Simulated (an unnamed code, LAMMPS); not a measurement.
# Charge trapping in glassy 46SiO2-16Al2O3-16BaO-16Li2O-5Sc2O3 (mol %) (121 atoms), part 2 of 4

Aim: add and remove one electron in glassy 46SiO2-16Al2O3-16BaO-16Li2O-5Sc2O3 (mol %) (121 atoms), with atoms held and relaxed, and read trapping energy and localisation.

unnamed code; Kohn-Sham DFT, PBE, PAW (set soft_2), plane waves.

The cell: 17 Si, 12 Al, 6 Ba, 12 Li, 4 Sc and 70 O. The quench rate of 30 K/ps is orders of magnitude faster than experiment. The network of bonds at the start is that of the classical potential that made the cell. The Brillouin zone is sampled at Γ only, in a cell whose shortest periodic width is 12 Å. No spin–orbit coupling is included.

So far. Step 2 (Single point at the start): The r.m.s. force at the start is 0.80 eV/Å. Step 3 (Relaxation): The relaxation converged after 18 steps, 5.27 eV below its start, with a largest force component of 0.040 eV/Å.

## (4) Single point at the relaxed geometry

The electronic structure is read at the final geometry, in a run of its own.

input.yaml reads:

```yaml
crystal:
  lattice:
    - [11.6149, 0.0, 0.0]
    - [0.0, 11.6149, 0.0]
    - [0.0, 0.0, 11.6149]
  atoms:
    - { symbol: Si, position: [0.37821, 0.03111, 0.22038] }
    - { symbol: Si, position: [0.18463, 0.64268, 0.43229] }
    - { symbol: Si, position: [0.96545, 0.77831, 0.74835] }
    - { symbol: Si, position: [0.71457, 0.02371, 0.25136] }
    - { symbol: Si, position: [0.58403, 0.00844, 0.04008] }
    - { symbol: Si, position: [0.82439, 0.63605, 0.28069] }
    [... 109 atom lines left out ...]
    - { symbol: O, position: [0.17651, 0.08392, 0.7] }
    - { symbol: O, position: [0.68131, 0.39266, 0.57915] }
    - { symbol: O, position: [0.55081, 0.29207, 0.17759] }
    - { symbol: O, position: [0.03868, 0.1596, 0.12891] }
    - { symbol: O, position: [0.45572, 0.99954, 0.10331] }
    - { symbol: O, position: [0.65407, 0.88953, 0.00868] }
kpoints:
  mp_grid: { grid: [1, 1, 1] }
hamiltonian:
  xc: pbe
scf:
  occupations: { method: fixed }
output:
  forces: true
  stress: true
  populations: true
  dos:
    method: { smearing: { sigma: 0.1 } }
    de: 0.1
    projected: { site_lists: { Al: [Al], Ba: [Ba], Li: [Li], O: [O], Sc: [Sc] } }
  eigenvalues: true
  write_density: true
  write_potential: true
  volumetric_format: npy
```

On the command line:

```sh
$ dft run input.yaml --threads 4 --pin off --max-ram 8192MiB --backend cpu --events-out ev --progress --plain --runs-dir out
```

Numbers of over 12 decimals in the logs are rounded to 6 here.

The log of the run:

```text
[...]
Crystal: 121 atoms, lattice volume = 1566.919 Å³
Basis set: ecut = 420 eV, 30647 PW (Γ), exchange–correlation on 160×160×160 points (8 copies of the dense FFT grid, shifted against one another)
Bands: 453, of which v1, the nominal top of the filled ones, is band 332 counted from 1 (331 counted from 0)
Symmetry: 1 space group operations
[...]
k-points: 1
[...]
SCF iter   1: F=—  HF=-103839.105514 eV  |F-HF|=—  |Δ(HF+E_count)|=         —  Δρ=1.93e-3  dr2=6.60e-2  ethr=1.77e-3  ⟨swp⟩=5.0  Hψ=1632  notcnv=0  defer=115
[...]
SCF iter  10: F=-103839.113148 eV  HF=-103839.113148 eV  |F-HF|=7.96e-9  |Δ(HF+E_count)|=   4.35e-8  Δρ=1.22e-6  dr2=2.31e-8  ethr=1.51e-11  ⟨swp⟩=24.0  Hψ=4425  notcnv=0
SCF 1 converged in 10 iterations: F = -103839.113148 eV  dr2 = 2.31e-8
[...]
SCF converged after 10 iterations
Free energy (F): -103839.113148 eV
[...]
Internal energy: -103839.113148 eV  (E = F + TS)
E sigma→0 (E₀):  -103839.113148 eV
Fermi energy:    4.669436 eV
[...]
--- Forces (eV/Å), atoms counted from 1 ---
  atom   1  Si    -0.03343171    -0.02373349    -0.03985926
  atom   2  Si     0.02285139     0.00575503     0.01101264
  atom   3  Si     0.00393807     0.01249277    -0.00464346
  atom   4  Si     0.00227074     0.02452399     0.00932526
  atom   5  Si    -0.00927097    -0.03411436     0.01176287
  atom   6  Si    -0.00955656    -0.01415418    -0.00598082
  atom   7  Si    -0.01496014    -0.01929560     0.00309812
  atom   8  Si    -0.00330743     0.00411469    -0.01451574
  atom   9  Si    -0.01529136    -0.02374056    -0.00867132
  atom  10  Si    -0.00587377     0.00165858     0.01835375
  atom  11  Si     0.00080810     0.00428801     0.00268979
  atom  12  Si     0.00929146     0.00889253     0.01285574
  atom  13  Si    -0.00530313     0.02787645    -0.00674866
  atom  14  Si    -0.00312701    -0.00295186     0.00741645
[...]
atom 120  O     -0.01851227     0.03261585    -0.00748846
  atom 121  O     -0.00490528    -0.00052398     0.00433322
  max |Σ_I F_I| component: 4.55e-5 eV/Å
--- Stress (GPa, compression-positive) ---
        0.573956      -0.034661       0.877705
       -0.034661       2.431920       0.338956
        0.877702       0.338952       1.814452
  P = ⅓ Tr σ = 1.6068 GPa (16.068 kbar)
--- Band table (eV) ---
[...]
--- Löwdin populations: 121 sites ---
  site symbol       q [e]
     0     Si      2.3930
     1     Si      2.3667
     2     Si      2.3450
[...]
120      O      6.8308
  spilling = 0.011094 (of n_electrons = 664.000000)
```

It took 22 s on 4 threads of Intel Xeon Platinum 8488C (Sapphire Rapids), shared host; peak memory 2.5 GiB; 82 s of CPU time.

Read from the output:

```yaml
free_energy: -103839.1131 eV
free_energy_per_atom: -858.1745 eV/atom
scf_cycles: 10
pressure: 1.607 GPa
r_m_s_force_component: 0.01012 eV/Å
longest_force: 0.05718 eV/Å
fermi_energy: 4.669 eV
spacing_of_highest_filled_and_lowest_empty_level: 4.025 eV
spilling_of_the_projection: 0.01109
```

Löwdin charges by element (they lack the spilled electrons, 0.061 e an atom on average):

```csv
element,coordination,atoms,mean charge (e),spread,least,most
Al,all,12,1.25,0.0564,1.12,1.31
Ba,all,6,1.91,0.0176,1.90,1.94
Li,all,12,0.791,0.0249,0.735,0.838
O,all,70,-0.882,0.0693,-1.12,-0.772
Sc,all,4,1.25,0.0406,1.21,1.31
Si,all,17,1.66,0.0486,1.57,1.74
```

States in the cell by windows of 1 eV, zero at the Fermi level; the larger projections on atomic orbitals stand beside the total:

```csv
from (eV),to (eV),total,O p
-10,-9,0.8,0.5
-9,-8,10.5,6.9
-8,-7,10.9,7.6
-7,-6,17.7,13.0
-6,-5,30.2,22.8
-5,-4,47.7,37.0
-4,-3,65.1,55.2
-3,-2,87.1,78.2
-2,-1,96.5,89.4
-1,0,52.3,49.5
0,1,1.3,1.2
1,3,0.0,0.0
3,4,0.7,0.0
4,5,14.2,1.0
```

With fixed occupations the program's Fermi level is the highest filled level; weight inside the gap is the broadening of levels at its edges.

Between -26 and -10 eV lie 198 more states.

The stored curve holds about 618 of the 664 electrons; the rest, give or take the few that broadening carries across the Fermi level, lie in deeper levels below its range.

Not all projections were asked for or kept, so they needn't add up to the total.

The levels nearest the highest filled one (over half full), pooled over k-points and spins:

```csv
level less the highest filled one (eV),occupation
-0.305,2
-0.261,2
-0.213,2
-0.155,2
-0.0834,2
0,2
4.02,0
4.39,0
4.49,0
4.56,0
4.63,0
4.74,0
```

Electrostatic potential energy in the ac plane at fractional y = 0.001, with atoms of Si and Ba and Sc and O within 0.2 Å of it. With pseudopotentials it is smooth inside the atoms' cores, unlike the true potential.

Ten even steps from '0' (-42 eV) to '9' (11 eV), each cell a mean:
```
988886114999999998656789999998668
999996214999999999788999987778999
999888879999999999899999875457899
998657999999999999999999875457899
997446899999999999999999987678999
998778988778899999999999999889999
888999874114789999999999999999999
667899861001689999999999999999998
546899973113799999999999999999997
777899988546899999999988888899998
988899997202799999999988788899999
998877898313899999999988888999999
986434578888999999999999999999999
874111258999999999999999999999999
863100247999999999999999999999999
975322368999999999999988889999999
988766789988778999999853368878999
999988999874226899998610035213899
999999999861003799998730045213899
988889999874125789999876678878999
754468999988762148888888999999999
510026899999960015424689999999998
610026899999985454000379999999998
754468778999999985000489999999658
```
Columns run along a (11.6 Å; values clipped at the 3rd and 97th percentile), rows up along c (11.6 Å). Atoms in or near the plane, at fractional coordinates: Si at (0.58, 0.04), Si at (0.29, 0.68), Ba at (0.14, 0.40), Sc at (0.08, 0.07), O at (0.21, 0.95), O at (0.85, 0.24), O at (0.31, 0.54), O at (0.46, 0.10).

Valence density in the ac plane at fractional y = 0.001, with atoms of Si and Ba and Sc and O within 0.2 Å of it. It is the smooth field of the valence electrons, not physical close to the nuclei.

Values in e/Å³, 13 rows by 16 columns, each cell a mean:
```
0.2 0.1 1.3 5.0 1.2 0.1 0.0 0.1 0.5 0.6 0.2 0.1 0.1 0.2 0.7 0.8
0.0 0.1 0.4 0.9 0.3 0.1 0.0 0.1 0.4 0.4 0.1 0.0 0.4 1.2 0.3 0.1
0.1 0.9 1.1 0.1 0.1 0.1 0.2 0.1 0.1 0.0 0.1 0.1 0.2 0.4 0.1 0.2
0.2 0.1 0.3 0.4 0.3 0.3 0.6 0.3 0.0 0.0 0.2 0.4 0.2 0.0 0.1 0.2
1.3 0.2 0.2 0.3 0.3 0.4 0.2 0.1 0.0 0.0 0.1 0.2 0.1 0.0 0.0 0.1
0.1 0.0 0.1 0.2 2.4 3.2 0.3 0.0 0.1 0.1 0.1 0.2 0.2 0.0 0.0 0.0
0.1 0.4 0.6 0.4 1.5 2.0 0.2 0.0 0.1 0.0 0.0 0.1 0.1 0.0 0.0 0.0
0.3 1.1 0.8 0.9 0.1 0.1 0.0 0.0 0.0 0.0 0.0 0.0 0.0 0.0 0.0 0.0
0.1 0.8 1.0 0.6 0.1 0.2 0.2 0.1 0.0 0.1 0.2 0.2 0.2 0.3 0.2 0.0
0.0 0.1 0.1 0.1 0.2 0.4 0.3 0.2 0.1 0.2 0.4 0.2 0.9 4.3 2.1 0.1
0.1 0.2 0.1 0.1 0.3 0.3 0.5 0.8 0.2 0.1 0.3 0.3 0.4 1.7 0.9 0.1
1.9 4.7 1.0 0.1 0.1 0.1 1.6 5.3 1.3 0.3 0.4 0.2 0.1 0.1 0.1 0.1
1.5 3.6 1.0 0.7 0.2 0.1 0.3 1.0 0.5 0.2 0.3 0.1 0.0 0.1 0.7 1.0
```
Columns run along a (11.6 Å), rows up along c (11.6 Å). Atoms in or near the plane, at fractional coordinates: Si at (0.58, 0.04), Si at (0.29, 0.68), Ba at (0.14, 0.40), Sc at (0.08, 0.07), O at (0.21, 0.95), O at (0.85, 0.24), O at (0.31, 0.54), O at (0.46, 0.10).

The highest filled and lowest empty levels differ by 4.02 eV (at Γ alone); a semilocal functional tends to put such gaps too low. In a disordered cell it changes from sample to sample, and tail or defect levels can set it. Mean Löwdin charges: Al +1.25, Ba +1.91, Li +0.79, O -0.88, Sc +1.25, Si +1.66 e (they miss 1.1 % of the electrons, so they add up to more than the cell's charge).

## (5) An extra electron, atoms held

The electron count changes by one with the atoms held: a vertical process, on a uniform background, with spin and a narrow Fermi–Dirac smearing. Its energy against the neutral cell hangs on the program's zero of potential.

input.yaml reads:

```yaml
crystal:
  lattice:
    - [11.6149, 0.0, 0.0]
    - [0.0, 11.6149, 0.0]
    - [0.0, 0.0, 11.6149]
  atoms:
    [... the 121 atom lines of step 4 ...]
total_charge: -1
kpoints:
  mp_grid: { grid: [1, 1, 1] }
hamiltonian:
  xc: pbe
scf:
  occupations: { method: fermi_dirac, width: 0.01 }
  lower_state_search: "off"
output:
  forces: true
  stress: true
  populations: true
  dos:
    method: { smearing: { sigma: 0.15 } }
    de: 0.1
    projected: { site_lists: { Al: [Al], Ba: [Ba], Li: [Li], O: [O], Sc: [Sc] } }
  eigenvalues: true
  write_density: true
  write_potential: true
  volumetric_format: npy
magnetization:
  spin_polarized: true
  initial_magnetization: 1
```

The log of the run:

```text
[...]
Crystal: 121 atoms, lattice volume = 1566.919 Å³
Basis set: ecut = 420 eV, 30647 PW (Γ), exchange–correlation on 160×160×160 points (8 copies of the dense FFT grid, shifted against one another)
Bands: 454, of which v1, the nominal top of the filled ones, is band 333 counted from 1 (332 counted from 0)
Symmetry: 1 space group operations
[...]
k-points: 1
[...]
Starting moments: Σ|m| = 1 μB on 121 of 121 sites
[...]
SCF iter   1: F=—  HF=-103898.636621 eV  |F-HF|=—  |Δ(HF+E_count)|=         —  Δρ=6.48e-2 (↑6.37e-2 ↓6.48e-2)  dr2=8.05e2  dr2_m=4.92e-2  M=0.536 μB ∫|m|=0.576 μB  β_m=0.30  ethr=3.10e-3  ⟨swp⟩=6.0  Hψ=3946  notcnv=0  defer=206
[...]
spin=Collinear: Kerker preconditioning applied to the charge; magnetization (m = ρ↑ − ρ↓) channel mixes plain (no charge-response kernel on spin).
SCF iter   2: F=—  HF=-103870.510665 eV  |F-HF|=—  |Δ(HF+E_count)|=    2.81e1  Δρ=3.39e-2 (↑3.34e-2 ↓3.39e-2)  dr2=1.32e2  dr2_m=1.17e-2  M=0.128 μB ∫|m|=0.197 μB  β_m=0.30  ethr=3.10e-3  ⟨swp⟩=3.0  Hψ=1756  notcnv=0  defer=214
[...]
SCF iter   7: F=—  HF=-103832.439630 eV  |F-HF|=—  |Δ(HF+E_count)|=    1.51e0  Δρ=5.59e-3 (↑5.59e-3 ↓5.37e-3)  dr2=8.04e0  dr2_m=5.33e-3  M=0.898 μB ∫|m|=0.920 μB  β_m=0.30  ethr=2.02e-3  ⟨swp⟩=3.5  Hψ=904  notcnv=0  defer=219
[...]
spin-set hold released at iteration 7 (site moments contracting): the magnetisation degrees of freedom join the quasi-Newton model from the next iteration; the mixer history was flushed
SCF iter   8: F=—  HF=-103832.266686 eV  |F-HF|=—  |Δ(HF+E_count)|=   1.73e-1  Δρ=4.50e-3 (↑4.50e-3 ↓4.33e-3)  dr2=6.98e0  dr2_m=3.07e-3  M=0.928 μB ∫|m|=0.952 μB  β_m=0.42  ethr=1.21e-3  ⟨swp⟩=2.5  Hψ=872  notcnv=0  defer=221
[...]
SCF iter  11: F=—  HF=-103830.517706 eV  |F-HF|=—  |Δ(HF+E_count)|=   1.87e-1  Δρ=1.54e-3 (↑1.54e-3 ↓1.48e-3)  dr2=3.37e-1  dr2_m=1.09e-3  M=0.926 μB ∫|m|=0.993 μB  β_m=0.69  ethr=1.52e-4  ⟨swp⟩=4.5  Hψ=1186  notcnv=0  defer=228
[...]
spin=Collinear: Resta preconditioning applied to the charge; magnetization (m = ρ↑ − ρ↓) channel mixes plain (no charge-response kernel on spin).
SCF iter  12: F=—  HF=-103830.443807 eV  |F-HF|=—  |Δ(HF+E_count)|=   7.39e-2  Δρ=6.28e-4 (↑6.28e-4 ↓6.18e-4)  dr2=4.58e-2  dr2_m=2.21e-4  M=0.886 μB ∫|m|=0.946 μB  β_m=0.81  ethr=5.06e-5  ⟨swp⟩=4.0  Hψ=1348  notcnv=0  defer=232
[...]
SCF iter  21: F=-103830.442937 eV  HF=-103830.442937 eV  |F-HF|=2.43e-8  |Δ(HF+E_count)|=   4.22e-8  Δρ=8.94e-7 (↑8.94e-7 ↓8.78e-7)  dr2=4.77e-8  dr2_m=6.33e-10  M=0.837 μB ∫|m|=0.884 μB  ethr=1.50e-11  ⟨swp⟩=26.5  Hψ=9225  notcnv=0
SCF 1 converged in 21 iterations: F = -103830.442937 eV  dr2 = 4.77e-8
[...]
SCF converged after 21 iterations
Magnetization: 0.8365 μB (332.9183 up, 332.0817 down)
Absolute magnetization: 0.8857 μB (∫|ρ↑−ρ↓|, with the PAW one-centre terms)
[...]
Per-site moments (μB) at R_I (Å): [(0.000472773, 0.661057), (0.00105551, 0.674588), (0.0010433, 0.664812), (0.000306077, 0.662055), (0.000893222, 0.666202), [...]
Free energy (F): -103830.442937 eV
[...]
Internal energy: -103830.437277 eV  (E = F + TS)
E sigma→0 (E₀):  -103830.440107 eV
Entropy (-TS):   -0.005660 eV (-0.047 meV/atom)
Fermi energy:    8.673399 eV
[...]
--- Forces (eV/Å), atoms counted from 1 ---
  atom   1  Si    -0.09887280    -0.11632137    -0.01926333
  atom   2  Si     0.06211749     0.10725549     0.00478538
  atom   3  Si     0.06645430     0.07322345    -0.01376129
  atom   4  Si    -0.02138553    -0.02541606    -0.00614405
  atom   5  Si    -0.05427154    -0.08625681    -0.00231864
  atom   6  Si     0.00101992     0.04264210    -0.04825356
  atom   7  Si     0.01747008    -0.02082636     0.02058790
  atom   8  Si     0.03152178     0.06208679     0.02521689
  atom   9  Si     0.07792959    -0.00193411     0.00317705
  atom  10  Si    -0.03492776     0.00846306     0.00783210
  atom  11  Si    -0.12007846     0.02923950    -0.00489813
  atom  12  Si     0.04245921     0.02407022     0.01418678
  atom  13  Si    -0.07521473     0.05341713    -0.03750797
  atom  14  Si    -0.03135294     0.01776083     0.01720690
[...]
atom 120  O     -0.00197198     0.05227586    -0.01282252
  atom 121  O     -0.01409429     0.00115440     0.02857375
  max |Σ_I F_I| component: 7.83e-5 eV/Å
--- Stress (GPa, compression-positive) ---
        0.641871      -0.056271       0.863469
       -0.056271       2.424905       0.350365
        0.863465       0.350361       1.857837
  P = ⅓ Tr σ = 1.6415 GPa (16.415 kbar)
--- Band table (eV) ---
[...]
--- Löwdin populations: 121 sites ---
  site symbol       q [e]    m [muB]
     0     Si      2.3965     0.0025
     1     Si      2.3720     0.0032
     2     Si      2.3519     0.0049
[...]
120      O      6.8334     0.0031
  spilling = 0.011162 (of n_electrons = 665.000000)
```

The job ended after 55 s (4 threads; peak memory 4 GiB).

An extra electron, atoms held: the energy stands 8.67 eV above that of the reference, with a moment of 0.84 μB.

The levels nearest the highest filled one (over half full), pooled over k-points and spins:

```csv
level less the highest filled one (eV),occupation
-4.08,1
-4.01,1
-4.01,1
0,0.918
0.0484,0.082
0.465,0
0.552,0
0.568,0
```

Spin density in the ac plane at fractional y = 0.001, with atoms of Si and Ba and Sc and O within 0.2 Å of it.

Ten even steps from '0' (-0.83 × 1e-3 e/Å³) to '9' (7.52 × 1e-3 e/Å³), each cell a mean:
```
133310020011111111111111111110000
233210152012221110001111111111011
333210111122221110001111114312222
222111011122221111111111122298533
221111111222111111111111111498532
111110111221111111111111111344311
011110011111100111111111111222110
111111111111111111111111111222111
111121111001111111111111111222111
122222111121111111111111111222221
223322111483011111111111112222222
222221110000011111111111112222222
111111100001122221111111111111111
111112211112233322111111111111111
111111111112233322111111111111111
111110111111112211111111111111111
111111122211101111111111111111111
111111222211001111111001101441011
111111111121111111111111111110011
122221111122110111111111211000111
123311111112102321111111111111111
123321111111114730121111111111101
123321011111111211111111111111001
123210000111111111111111111110000
```
Columns run along a (11.6 Å), rows up along c (11.6 Å). Atoms in or near the plane, at fractional coordinates: Si at (0.58, 0.04), Si at (0.29, 0.68), Ba at (0.14, 0.40), Sc at (0.08, 0.07), O at (0.21, 0.95), O at (0.85, 0.24), O at (0.31, 0.54), O at (0.46, 0.10).

[end of part 2 of 4]

[Logs are printed without paths, hosts, clocks, repeated set-up lines and the standing remarks that a program may print on its own settings, such as how far it seeks lower states.]

[Hosts, paths, dates, database ids (printed as entryN), source tags and the programs' standing remarks are cut or masked in the printed files.]
